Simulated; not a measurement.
**Li(100) / 5.0 Å vacuum / Li(100): how fine must the k-mesh be?**

A convergence test of the meshes for Li(100) / 5.0 Å vacuum / Li(100).

Method: plane-wave DFT, PBE, PAW files; density and current solved under bias between two reservoirs (Landauer), atoms on ideal sites.

Report form: the programs' logs are mostly left out.

### Step 1. Starting point

The cell holds 28 atoms: 28 Li. Its edges and angles: a = 3.510 Å, b = 3.510 Å, c = 64.630 Å, α = 90.0°, β = 90.0°, γ = 90.0°. It derives from Li. Regions: left lead, 14 atoms (14 Li); right lead, 14 atoms (14 Li). Vacuum lies along c.

### Step 2. Transmission mesh of span 12 Å

This rung takes 3×3 points for the density and 4×4 for the transmission; the ladder names a rung by the width, 12 Å, that the transmission's count times the spacing of lattice rows has to reach. The coarsest rung comes first, to see how wrong a quick look can be.

Input file input.yaml:

```yaml
crystal:
  lattice:
    - [3.51, 0.0, 0.0]
    - [0.0, 3.51, 0.0]
    - [0.0, 0.0, 64.63]
  atoms:
    - { symbol: Li, position: [0.0, 0.0, 0.1083088349] }
    - { symbol: Li, position: [0.5, 0.5, 0.1354634071] }
    - { symbol: Li, position: [0.0, 0.0, 0.1626179793] }
    - { symbol: Li, position: [0.5, 0.5, 0.1897725514] }
    - { symbol: Li, position: [0.0, 0.0, 0.2169271236] }
    - { symbol: Li, position: [0.5, 0.5, 0.2440816958] }
    - { symbol: Li, position: [0.0, 0.0, 0.271236268] }
    - { symbol: Li, position: [0.5, 0.5, 0.2983908402] }
[... 16 atom lines left out ...]
    - { symbol: Li, position: [0.5, 0.5, 0.8102274486] }
    - { symbol: Li, position: [0.0, 0.0, 0.8373820207] }
    - { symbol: Li, position: [0.5, 0.5, 0.8645365929] }
    - { symbol: Li, position: [0.0, 0.0, 0.8916911651] }
kpoints:
  mp_grid: { grid: [3, 3, 1] }
hamiltonian:
  xc: pbe
scf:
  occupations: { method: fermi_dirac, width: 0.1 }
  max_iter: 80
output:
  current_voltage:
    leads: [[6, 8], [20, 22]]
    bias: [0.5]
    kmesh: [4, 4]
    de: 0.036
    electrode_ends: [13, 14]
  write_potential: true
  write_density: true
  volumetric_format: npy
```

Started as:

```bash
$ dft run input.yaml --threads 8 --pin off --max-ram 14336MiB --backend cpu --events-out ev --progress --plain --runs-dir out
```

The job ended after 16 s (8 threads of Intel Xeon 6975P-C (Granite Rapids), shared host; peak memory 1.9 GiB; 98 s of CPU time).

The run finished; it serves as a test, and its numbers are not taken as the result.

### Step 3. Transmission mesh of span 25 Å

This rung takes 6×6 points for the density and 8×8 for the transmission; the ladder names a rung by the width, 25 Å, that the transmission's count times the spacing of lattice rows has to reach.

Changes to input.yaml since step 2:

```diff
@@ -35,3 +35,3 @@
 kpoints:
-  mp_grid: { grid: [3, 3, 1] }
+  mp_grid: { grid: [6, 6, 1] }
 hamiltonian:
@@ -45,3 +45,3 @@
     bias: [0.5]
-    kmesh: [4, 4]
+    kmesh: [8, 8]
     de: 0.036
```

It took 40 s on 8 threads; peak memory 4.6 GiB.

The run finished; it serves as a test, and its numbers are not taken as the result.

### Step 4. Transmission mesh of span 50 Å

This rung takes 6×6 points for the density and 16×16 for the transmission; the ladder names a rung by the width, 50 Å, that the transmission's count times the spacing of lattice rows has to reach.

Changes to input.yaml since step 3:

```diff
@@ -45,3 +45,3 @@
     bias: [0.5]
-    kmesh: [8, 8]
+    kmesh: [16, 16]
     de: 0.036
```

The job ended after 76 s (8 threads; peak memory 4.7 GiB; 7.7 min of CPU time).

Numbers from this step:

* free energy: -5730.1047 eV
* energy at zero smearing: -5729.8749 eV
* Fermi energy: -0.05344 eV
* conductance at 0 V: 1.55e14 S/m²
* conductance at 0 V per cell: 0.2471 G₀
* current at 0.5 V: 9.58e-6 A
* voltage drop at 0.5 V: 0.4379 V
* cell area: 12.32 Å²
* I/V at the lowest positive bias, per cell: 0.2472 G₀

Cell area 12.320 Å². Current through one cell, I against bias:

```
bias (V)  current through one cell, I (μA)
   0.000                                 0
   0.500                              9.58
```

Curves for up to five of the biases; the window between the two Fermi levels is ±V/2. The transmission per spin, zone mean by energy, zero at the mean Fermi level; read off at these points:

```
energy (eV)    0 V  0.5 V
     -0.540      -  0.126
     -0.504      -  0.139
     -0.468      -  0.143
     -0.432      -  0.144
     -0.396      -  0.158
     -0.360      -  0.165
     -0.324      -  0.170
     -0.288  0.180  0.180
     -0.252  0.191  0.179
     -0.216  0.199  0.189
     -0.180  0.204  0.202
     -0.144  0.206  0.211
     -0.108  0.222  0.217
     -0.072  0.229  0.229
     -0.036  0.235  0.242
      0.000  0.243  0.250
      0.036  0.258  0.253
      0.072  0.270  0.258
      0.108  0.278  0.279
      0.144  0.284  0.287
      0.180  0.301  0.301
      0.216  0.323  0.306
      0.252  0.321  0.309
      0.288  0.349  0.317
      0.324      -  0.327
      0.360      -  0.333
      0.396      -  0.337
      0.432      -  0.355
      0.468      -  0.366
      0.504      -  0.379
      0.540      -  0.382
```

Open channels of the leads at 0 V, zone mean against energy, zero at the Fermi level:

```
energy (eV)  channels left  channels right
     -0.288           1.11            1.11
     -0.252           1.11            1.11
     -0.216           1.11            1.11
     -0.180           1.11            1.11
     -0.144           1.11            1.11
     -0.108           1.16            1.16
     -0.072           1.16            1.16
     -0.036           1.16            1.16
      0.000           1.19            1.19
      0.036           1.22            1.22
      0.072           1.22            1.22
      0.108           1.22            1.22
      0.144           1.19            1.19
      0.180           1.22            1.22
      0.216           1.25            1.25
      0.252           1.25            1.25
      0.288           1.30            1.30
```

Table of Hartree potential energy less that at 0 V, planar mean, 0.5 V by z:

```
z (Å)  Hartree potential energy less that at 0 V, planar mean, 0.5 V (eV)
    2                                                              0.0975
    4                                                               0.192
    6                                                               0.253
    8                                                               0.247
   10                                                               0.245
   12                                                               0.241
   14                                                               0.231
   16                                                               0.227
   18                                                               0.221
   20                                                               0.218
   22                                                               0.215
   24                                                               0.226
   26                                                               0.217
   28                                                               0.219
   30                                                               0.227
   32                                                              0.0485
   34                                                              -0.196
   36                                                              -0.213
   38                                                              -0.210
   40                                                              -0.231
   42                                                              -0.218
   44                                                              -0.220
   46                                                              -0.219
   48                                                              -0.230
   50                                                              -0.233
   52                                                              -0.241
   54                                                              -0.244
   56                                                              -0.249
   58                                                              -0.256
   60                                                              -0.218
   62                                                              -0.128
   64                                                             -0.0310
```

The biased cycles converged, and the potential of a lead differs from one period to the next by at most 22 meV, within some hundredths of an eV as wanted.

### Step 5. Transmission mesh of span 90 Å

This rung takes 8×8 points for the density and 26×26 for the transmission; the ladder names a rung by the width, 90 Å, that the transmission's count times the spacing of lattice rows has to reach.

Changes to input.yaml since step 4:

```diff
@@ -35,3 +35,3 @@
 kpoints:
-  mp_grid: { grid: [6, 6, 1] }
+  mp_grid: { grid: [8, 8, 1] }
 hamiltonian:
@@ -45,3 +45,3 @@
     bias: [0.5]
-    kmesh: [16, 16]
+    kmesh: [26, 26]
     de: 0.036
```

It took 2.6 min on 8 threads; peak memory 5.1 GiB; 16 min of CPU time.

Numbers from this step:

```
free energy                               : -5730.0503 eV
energy at zero smearing                   : -5729.8400 eV
Fermi energy                              : -0.01926 eV
conductance at 0 V per cell               : 0.2470 G₀
current at 0.5 V                          : 9.48e-6 A
voltage drop at 0.5 V                     : 0.4346 V
I/V at the lowest positive bias, per cell : 0.2447 G₀
```

Cell area 12.320 Å². Current through one cell, I against bias:

```
bias (V)  current through one cell, I (μA)
   0.000                                 0
   0.500                              9.48
```

Curves for up to five of the biases; the window between the two Fermi levels is ±V/2. Table of transmission per spin, zone mean by energy, zero at the mean Fermi level; read off at these points:

```
energy (eV)    0 V  0.5 V
     -0.540      -  0.128
     -0.504      -  0.138
     -0.432      -  0.148
     -0.396      -  0.156
     -0.324      -  0.171
     -0.288  0.180  0.178
     -0.216  0.194  0.194
     -0.180  0.204  0.202
     -0.144  0.212  0.206
     -0.072  0.229  0.227
     -0.036  0.237  0.234
      0.000  0.247  0.245
      0.036  0.257  0.254
      0.072  0.267  0.263
      0.144  0.289  0.278
      0.180  0.303  0.292
      0.216  0.317  0.299
      0.288  0.345  0.312
      0.324      -  0.323
      0.396      -  0.345
      0.432      -  0.341
      0.504      -  0.353
      0.540      -  0.363
```

Table of open channels of the leads at 0 V, zone mean by energy, zero at the Fermi level:

```
energy (eV)  channels left  channels right
     -0.288           1.11            1.11
     -0.252           1.11            1.11
     -0.216           1.12            1.12
     -0.180           1.15            1.15
     -0.144           1.16            1.16
     -0.108           1.17            1.17
     -0.072           1.17            1.17
     -0.036           1.21            1.21
      0.000           1.21            1.21
      0.036           1.21            1.21
      0.072           1.23            1.23
      0.108           1.27            1.27
      0.144           1.28            1.28
      0.180           1.29            1.29
      0.216           1.33            1.33
      0.252           1.31            1.31
      0.288           1.34            1.34
```

Hartree potential energy less that at 0 V, planar mean, 0.5 V against z:

z (Å), Hartree potential energy less that at 0 V, planar mean, 0.5 V (eV) and a bar from the least value:
```
      2.5      0.121 ######################
      5.0      0.228 #############################
      7.5      0.245 ##############################
     10.0      0.242 ##############################
     12.5      0.236 #############################
     15.0      0.224 #############################
     17.5      0.220 ############################
     20.0      0.216 ############################
     22.5      0.217 ############################
     25.0      0.218 ############################
     27.5      0.214 ############################
     30.0      0.224 #############################
     32.5     -0.025 ##############
     35.0     -0.209 ###
     37.5     -0.210 ###
     40.0     -0.222 ##
     42.5     -0.213 ##
     45.0     -0.219 ##
     47.5     -0.224 ##
     50.0     -0.233 #
     52.5     -0.242 #
     55.0     -0.248 
     57.5     -0.253 
     60.0     -0.214 ##
     62.5     -0.101 #########
```

The conductance at 0 V is 1.6e14 S/m², 0.024 % under the 1.6e14 S/m² of the last finished run.

### Step 6. Current against the setting

This step: plane-wave DFT, PBE, PAW files; density and current solved under bias between two reservoirs (Landauer), atoms on ideal sites; current against the mesh across the current.

Table of current at 0.5 V by span of the transmission's mesh:

```
span of the transmission's mesh (Å)  current at 0.5 V (μA)
                               12.0                   9.12
                               25.0                   9.51
                               50.0                   9.58
                               90.0                   9.48
```

Table of conductance at 0 V by span of the transmission's mesh:

```
span of the transmission's mesh (Å)  conductance at 0 V (S/m²)
                               12.0                     1.5e14
                               25.0                     1.6e14
                               50.0                     1.6e14
                               90.0                     1.6e14
```

### Step 7. Summary of results

```json
{"current at 0.5 V, least span asked of the mesh across the current 50 Å": "9.576 µA", "current at 0.5 V, least span asked of the mesh across the current 90 Å": "9.481 µA"}
```

**Reading.** Over the ladder the current at 0.5 V spans 5.0 %. Against the dearest finished run (2.6 min), the cheapest (16 s) is 3.8 % off in the current and the next-dearest (76 s) 1.0 %. The dearest run is a reference, not a converged limit. Both meshes change along the ladder, but the two middle rungs share the density's mesh: between them the current moves by 0.70 %, the effect of the transmission's mesh alone. On every other k-point the current of the dearest run differs by up to 0.32 % (at 0.5 V), a sign, though no proof, that the mesh serves. The drop across the junction at 0.5 V runs from 0.393 to 0.438 V, and the leads' misfit from 13 to 25 meV.

[Logs are printed without paths, hosts, clocks, repeated set-up lines and the standing remarks that a program may print on its own settings, such as how far it seeks lower states.]

[Hosts, paths, dates, database ids (printed as entryN), source tags and the programs' standing remarks are cut or masked in the printed files.]
